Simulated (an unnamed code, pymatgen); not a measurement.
**Powder pattern of Ni5Au**

Space group F-43m (no. 216), a = 6.5410 Å.

| site | atom | x | y | z |
| --- | --- | --- | --- | --- |
| 4a | Au | 0 | 0 | 0 |
| 4d | Ni | 1/4 | 1/4 | 3/4 |
| 16e | Ni | 0.8754 | 0.3754 | 0.8754 |

The structure is made up (other elements in a known structure type) and was relaxed with DFT (PBEsol) in that symmetry; it need not be stable.

Give the powder pattern for Co Kα1 X-rays, λ = 1.78896 Å, 2θ from 10° to 80° (lines of intensity 0.1 or more; no thermal factor).

```csv
2θ (°),d (Å),I,hkl
27.402,3.7765,21.0,111
31.745,3.2705,17.3,200
45.509,2.3126,52.4,220
53.943,1.9722,100.0,311
56.551,1.8882,22.5,222
73.179,1.5006,5.3,331
75.405,1.4626,6.8,420
```

The strongest lines are 311 at 53.94°, 220 at 45.51° and 222 at 56.55°. Calculated with pymatgen: kinematic powder X-ray diffraction, neutral independent atoms without anomalous dispersion, Lorentz-polarisation factor of an unpolarised beam without monochromator.

Intensity goes as |F|² × multiplicity × Lorentz-polarisation factor, with F = Σ f exp(−B s²) × Σ exp 2πi(hx + ky + lz) over the elements, s = sin θ/λ (f in electrons):

| hkl | s (Å⁻¹) | Au: f·T × phase sum | Ni: f·T × phase sum | abs F | m | LP | I |
| --- | --- | --- | --- | --- | --- | --- | --- |
| 311 | 0.254 | 62.98 × (4.00) | 20.25 × (5.64-9.67i) | 415.3 | 24 | 7.3 | 100.0 |
| 200 | 0.153 | 71.15 × (4.00) | 23.88 × (-3.92) | 191.1 | 6 | 23.9 | 17.3 |
| 220 | 0.216 | 66.00 × (4.00) | 21.58 × (4.00) | 350.3 | 12 | 10.8 | 52.4 |

For 311, |F| is 63 % of what all atoms in phase would give; for 200 it is 25 %.

Predict the lines for neutrons of λ = 1.494 Å, 10° to 90° (lines of intensity 1 or more), with no thermal factor.

```csv
2θ (°),d (Å),I,hkl
22.817,3.7765,7.0,111
37.691,2.3126,19.4,220
44.515,1.9722,100.0,311
46.608,1.8882,47.2,222
54.363,1.6353,8.7,400
59.709,1.5006,3.6,331
68.039,1.3352,14.8,422
72.799,1.2588,62.4,"511, 333"
80.485,1.1563,65.6,440
85.006,1.1056,4.8,531
```

The strongest lines are 311 at 44.52°, 440 at 80.48° and 511+333 at 72.80°. These are simulated lines (pymatgen; kinematic powder neutron diffraction, constant wavelength, bound coherent scattering lengths of natural elements, Lorentz factor 1/(sin² θ cos θ), nuclear scattering alone).

Intensity goes as |F|² × multiplicity × Lorentz factor, with F = Σ b exp(−B s²) × Σ exp 2πi(hx + ky + lz) over the elements, s = sin θ/λ (b in fm):

| hkl | s (Å⁻¹) | Au: b·T × phase sum | Ni: b·T × phase sum | abs F | m | L | I |
| --- | --- | --- | --- | --- | --- | --- | --- |
| 311 | 0.254 | 7.63 × (4.00) | 10.30 × (5.64-9.67i) | 133.3 | 24 | 7.5 | 100.0 |
| 531 | 0.452 | 7.63 × (4.00) | 10.30 × (-5.70+1.61i) | 32.7 | 48 | 3.0 | 4.7 |
| 222 | 0.265 | 7.63 × (4.00) | 10.30 × (-4.00+16.00i) | 165.1 | 8 | 7.0 | 47.2 |

For 311, |F| is 56 % of what all atoms in phase would give; for 531 it is 14 %.

Scattering powers: Au Z = 79, b = 7.63 fm and Ni Z = 28, b = 10.3 fm.

Among the lines of one family that both lists hold, without thermal factors and against the in-phase sum, |F| of 222 gains most on going from X-rays to neutrons (I = 22.5 with X-rays, 47.2 with neutrons) and that of 220 loses most (52.4 and 19.4); the two scales and wavelengths differ, so compare d, not 2θ.

Wall times of the underlying runs (Ni5Au), all on 4 threads of Intel Xeon Platinum 8488C (Sapphire Rapids), shared host:

| program | run | level | atoms | k-mesh | cutoff | wall time |
| --- | --- | --- | --- | --- | --- | --- |
| pymatgen | X-ray powder pattern | – | – | – | – | 2.1 s |
| pymatgen | neutron powder pattern | – | – | – | – | 1.2 s |
| unnamed code | cell relaxation | PBEsol, spin-polarised | 6 | 8×8×8 | 420 eV | 63 s |

[Logs are printed without paths, hosts, clocks, repeated set-up lines and the standing remarks that a program may print on its own settings, such as how far it seeks lower states.]

[A formula made up here can match a known compound.]
